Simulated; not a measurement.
# BeTe (model cell, started as NiAs type): phonons and vibrational spectra

Wanted: vibrations and spectra of BeTe (model cell, started as NiAs type); the cell is already relaxed. After the zone centre comes a 3×3×2 q mesh on a 12×12×8 k mesh.

Method: DFT PBEsol, scalar-relativistic, plane waves, PAW; PAW set soft_1.

The structure was built from a prototype and need not be the compound's stable phase.

### Step 1. Starting point

The structure is hexagonal, space group P6_3/mmc (No. 194). The conventional cell has a = 3.804 Å, b = 3.804 Å, c = 5.971 Å, α = 90.00°, β = 90.00°, γ = 120.00°. Nearest to Be lie 6 Te at 2.66 Å. Nearest to Te lie 6 Be at 2.66 Å. Farther neighbours and most contacts between anions are not listed.

As a file:

```cif
data_structure
_symmetry_space_group_name_H-M 'P 1'
_symmetry_Int_Tables_number 1
_cell_length_a 3.8042
_cell_length_b 3.8042
_cell_length_c 5.9706
_cell_angle_alpha 90.000
_cell_angle_beta 90.000
_cell_angle_gamma 120.000
_cell_volume 74.83
loop_
_atom_site_label
_atom_site_type_symbol
_atom_site_fract_x
_atom_site_fract_y
_atom_site_fract_z
_atom_site_occupancy
Be1 Be 0.00000 0.00000 0.00000 1
Be2 Be 0.00000 0.00000 0.50000 1
Te3 Te 0.33333 0.66667 0.25000 1
Te4 Te 0.66667 0.33333 0.75000 1
```

### Step 2. Linear response at the zone centre

The cell comes from relaxations at this level that are not shown. The zone centre comes first: it holds the modes that light can see, as far as symmetry allows. No field response is asked, since the mesh shows no gap.

input.yaml reads:

```yaml
crystal:
  lattice:
    - [3.8041549245, 3.0095e-06, 0.0]
    - [-1.9020800686, 3.2944932997, 0.0]
    - [0.0, 0.0, 5.9705706209]
  atoms:
    - { symbol: Be, position: [0.0, 0.0, 0.0] }
    - { symbol: Be, position: [0.0, 0.0, 0.5] }
    - { symbol: Te, position: [0.3333333333, 0.6666666667, 0.25] }
    - { symbol: Te, position: [0.6666666667, 0.3333333333, 0.75] }
kpoints:
  mp_grid: { grid: [12, 12, 8] }
hamiltonian:
  xc: pbesol
  pseudopotentials: { kind: paw, paw: { folder: soft_1 }, xc_functional: pbe }
scf:
  occupations: { method: methfessel_paxton, width: 0.2 }
output:
  eigenvalues: true
phonons:
  method: dfpt
```

Launch:

```console
> dft run input.yaml --threads 4 --pin off --max-ram 10240MiB --backend cpu --events-out ev --progress --plain --runs-dir out
```

Numbers of over 12 decimals in the logs are rounded to 6 here.

Log:

```text
Engine: dft, aarch64-unknown-linux-gnu
Pseudopotentials: kind: paw
Pseudopotential: Be, paw, valence charge 2, recommended cutoff 420 eV (normal), soft_1/Be.paw
Pseudopotential: Te, paw, valence charge 16, recommended cutoff 420 eV (normal), soft_1/Te.paw
Functional definition: PBEsol
  exchange = pbesol_x
  correlation = pbesol_c
Crystal: 4 atoms, lattice volume = 74.828 Å³
Basis set: ecut = 420 eV, 1459 PW (Γ), exchange–correlation on 54×54×80 points (8 copies of the dense FFT grid, shifted against one another)
Bands: 22, of which v1, the nominal top of the filled ones, is band 18 counted from 1 (17 counted from 0)
Symmetry: 24 space group operations
k-points: 320 of 1152 (irreducible under 2 space group operations, time reversal used)
Non-local potential: Be, projectors of the file, l = 0: 2, l = 1: 2, l = 2: 1
Non-local potential: Te, projectors of the file, l = 0: 2, l = 1: 2, l = 2: 2, l = 3: 1
PAW form: soft (Blöchl's): semilocal exchange-correlation on the pseudo side does not see the compensation charge
PAW frozen core: Be, regenerated for the run's functional, and the local potential with it (the file was generated under x = pbe(κ = 0.804, μ = 0.219515), c = pbe(β = 0.066725))
PAW frozen core: Te, regenerated for the run's functional, and the local potential with it (the file was generated under x = pbe(κ = 0.804, μ = 0.219515), c = pbe(β = 0.066725))
PAW one-centre angular grid: Be, 110 points (default); XC on 64 Gauss nodes
PAW one-centre angular grid: Te, 590 points (default); XC on 64 Gauss nodes
Initial density: superposition of atomic densities (chi_scale 0.1, normalization cell, long waves kept (reshape's long-wave potential 0.00 eV rms))
Initial wavefunctions: pseudopotential atomic-orbital guess
Functional: x = pbesol(κ = 0.804, μ = 0.123457), c = pbesol(β = 0.046)
SCF iter   1: F=—  HF=-13983.629899 eV  |F-HF|=—  |Δ(HF+E_count)|=         —  Δρ=1.83e-2  dr2=2.05e-1  ethr=3.10e-3  ⟨swp⟩=6.4  Hψ=35535  notcnv=0
preconditioner: auto → Kerker (q_TF=auto, 2.415 Å⁻¹)  [metal: Δε(μ)=0.069 eV  Ē_g=8.395 eV  σ=0.200 eV  W_gap=0.27  n_scr=22 (ndim 8)  ℏωp=17.2 eV  f_vac=0.000  D(μ)=0.71/eV (n_scr^D=2)]
SCF iter   2: F=—  HF=-13983.607725 eV  |F-HF|=—  |Δ(HF+E_count)|=   2.22e-2  S|Δr|=    0.00e0  Δρ=1.15e-2  dr2=9.05e-2  ethr=5.70e-4  ⟨swp⟩=1.0  Hψ=9600  notcnv=0
SCF iter   3: F=—  HF=-13983.591312 eV  |F-HF|=—  |Δ(HF+E_count)|=   1.64e-2  S|Δr|=    0.00e0  Δρ=1.86e-3  dr2=4.40e-3  ethr=2.51e-4  ⟨swp⟩=2.0  Hψ=8156  notcnv=0
SCF iter   4: F=—  HF=-13983.591107 eV  |F-HF|=—  |Δ(HF+E_count)|=   2.06e-4  S|Δr|=    0.00e0  Δρ=4.86e-4  dr2=2.09e-4  ethr=1.22e-5  ⟨swp⟩=2.1  Hψ=9532  notcnv=0
SCF iter   5: F=—  HF=-13983.591156 eV  |F-HF|=—  |Δ(HF+E_count)|=   4.93e-5  S|Δr|=    0.00e0  Δρ=1.10e-4  dr2=8.81e-6  ethr=5.80e-7  ⟨swp⟩=2.9  Hψ=13093  notcnv=0
SCF iter   6: F=—  HF=-13983.591155 eV  |F-HF|=—  |Δ(HF+E_count)|=   9.62e-7  S|Δr|=    0.00e0  Δρ=2.96e-5  dr2=6.93e-7  ethr=2.45e-8  ⟨swp⟩=2.0  Hψ=12789  notcnv=0
SCF iter   7: F=—  HF=-13983.591155 eV  |F-HF|=—  |Δ(HF+E_count)|=   5.11e-8  S|Δr|=    0.00e0  Δρ=7.75e-6  dr2=3.73e-8  ethr=1.93e-9  ⟨swp⟩=2.0  Hψ=12826  notcnv=0
SCF iter   8: F=—  HF=-13983.591155 eV  |F-HF|=—  |Δ(HF+E_count)|=   3.58e-9  S|Δr|=    0.00e0  Δρ=1.05e-6  dr2=1.00e-9  ethr=1.04e-10  ⟨swp⟩=2.5  Hψ=9595  notcnv=0
SCF iter   9: F=—  HF=-13983.591155 eV  |F-HF|=—  |Δ(HF+E_count)|=  7.28e-11  S|Δr|=    0.00e0  Δρ=2.18e-7  dr2=4.71e-11  ethr=2.79e-12  ⟨swp⟩=2.0  Hψ=9221  notcnv=0
SCF iter  10: F=-13983.591155 eV  HF=-13983.591155 eV  |F-HF|=1.82e-12  |Δ(HF+E_count)|=  5.46e-12  S|Δr|=    0.00e0  Δρ=3.50e-8  dr2=1.17e-12  ethr=1.00e-12  ⟨swp⟩=6.1  Hψ=31274  notcnv=0
SCF 1 converged in 10 iterations: F = -13983.591155 eV  dr2 = 1.17e-12
  greatest PAW one-centre occupation: 0.998 electrons in one spin orbital (limit 2), on the Te atom at site 3 (counted from 0), in its partial waves of l = 2
DFPT response loops at Γ: preconditioner auto → Kerker (q_TF=auto, 2.415 Å⁻¹) (partly filled bands, converged f_vac=0.000); β = 1.00, the filter's whole step (`scf.mixing.beta` (0.50) is not read by the response loops under this deck's `scf.mixing.preconditioner`; to damp them name `kerker` or `kerker_dos`, under which they read `scf.mixing.beta`, and type it under 1.00, their step now; both keys bind the ground state too); Broyden in place of MSR1
SCF converged after 10 iterations
Stability not checked: this state was not tested for a lower state beside it, because cold or Methfessel-Paxton smearing, or corrected tetrahedra, fill the levels in a way that the test cannot read (fill_not_monotonic; see scf.lower_state_search)
Free energy (F): -13983.591155 eV
Harris-Foulkes:  -13983.591155 eV  (|F-HF|=1.82e-12)
Internal energy: -13983.591475 eV  (E = F + TS)
E sigma→0 (E₀):  -13983.591235 eV
Entropy (-TS):   0.000321 eV (0.080 meV/atom)
Fermi energy:    10.300868 eV
--- Per-component energies (eV) ---
  E_band       = -450.370141
  E_kinetic    = 384.539475
  E_local      = -3078.729035  (includes V_loc(G=0)·N_el)
  E_nonlocal   = 145.547057
  E_hartree    = 1571.751634
  E_xc         = -282.689724
  E_vxc        = -244.493641  (∫ρ·V_xc dr)
  E_paw        = -9303.163344  (= ΣΔE_a)
  E_vpaw       = -800.737446  (= ΣTr[D̂ρ^β])
  E_aug_tail   = 0.000163  (compensation charges beyond the density's cutoff)
  E_ewald      = -3421.616387
  E_core_change = 0.768685  (= ΣΔE_core)
  E_smearing   = 0.000321  (= −TS)
  E_closure    = 0.000000  (closes the sum)
  Σ components = -13983.591155   (vs F -13983.591155, Δ=0.00e0)
--- Band table (eV; the first three rows and the last of 320) ---
  k-point 0: bands = [... 14 lower, 9.5205, 9.7648, 9.7648, 10.6962, 12.5532, 12.8174, 13.9520, 13.9520]
  k-point 1: bands = [... 14 lower, 9.5411, 9.7705, 9.7705, 10.1788, 12.5844, 12.9392, 13.8721, 13.8721]
  k-point 2: bands = [... 14 lower, 9.5966, 9.5966, 9.7796, 9.7796, 12.6723, 13.0514, 13.7140, 13.7140]
  k-point 319: bands = [... 14 lower, 5.7272, 5.7272, 9.3105, 9.3105, 12.8707, 12.8707, 13.5343, 13.5343]
--- Phonons (Γ-DFPT): 4 representative perturbations + reference, on 320 of 1152 k-points (Σ response iterations 13) ---
  k mesh reduced under 2 symmetry operations, with k and −k counted as one. Each operation leaves every solved perturbation unchanged. A smaller set is not used because it would not reduce the number of displacements times k-points to solve
  ASR residual: 6.305e-5 → 0.000e0 eV/Å²; symmetrization residual: 6.760e-5 eV/Å²
  ASR residual per site (eV/Å²): 6.31e-5 6.31e-5 1.76e-5 1.76e-5
  Γ frequencies (cm⁻¹): -177.71 0.00 0.00 0.00 82.80 82.80 105.29 105.29 148.76 230.36 230.36 379.37
  non-analytic LO–TO correction: not included (Born effective charges unavailable; polar crystals: no LO–TO splitting at Γ)
```

Wall time 65 s (4 threads of Arm Neoverse V1, shared host); peak memory 1.8 GiB.

In the SCF lines HF is the Harris–Foulkes energy and dr2 the Hartree energy of the density residual, in eV; the loop may stop once dr2 is under the threshold and the program's other checks hold. Hψ counts applications of the Hamiltonian.

This step gave:

* volume per atom: 18.71 Å³
* gap on the k-mesh: 0 eV
* sum-rule residual before enforcement: 6.31e-5 eV/Å²
* point group: 6/mmm
* highest optical mode at the zone centre (no LO-TO term): 379.4 cm⁻¹
* lowest optical zone-centre mode: -177.7 cm⁻¹

Patterns of degenerate modes are one choice out of their space. The modes at Γ (shares of kinetic energy by element, %) (negative means imaginary):

```tsv
mode	frequency (cm⁻¹)	symmetry	Be %	Te %
1	-177.7	A2u	93	7
2	0.0	acoustic	7	93
3	0.0	acoustic	7	93
4	0.0	acoustic	7	93
5	82.8	E2u	100	0
6	82.8	E2u	100	0
7	105.3	E2g	0	100
8	105.3	E2g	0	100
9	148.8	B1g	0	100
10	230.4	E1u	93	7
11	230.4	E1u	93	7
12	379.4	B2u	100	0
```

Displacements in mode 1 (-177.7 cm⁻¹), the largest set to 1:
```
Be1  0.00  0.00  1.00
Be2  0.00  0.00  1.00
Te3  0.00  0.00 -0.07
Te4  0.00  0.00 -0.07
```

Displacements in mode 10 (230.4 cm⁻¹), the largest set to 1:
```
Be1 -0.06  1.00  0.00
Be2 -0.06  1.00  0.00
Te3  0.00 -0.07  0.00
Te4  0.00 -0.07  0.00
```

Before it was imposed, the acoustic sum rule was missed by 6.3e-5 eV/Å². Small misses are needed for a sound result but don't prove that mesh and cutoff are converged. The lowest optical mode is imaginary, 177.7i cm⁻¹, so the energy falls along it.

(Continued in part 2 of 2.)

[Logs are printed without paths, hosts, clocks, repeated set-up lines and the standing remarks that a program may print on its own settings, such as how far it seeks lower states.]

[Hosts, paths, dates, database ids (printed as entryN), source tags and the programs' standing remarks are cut or masked in the printed files.]
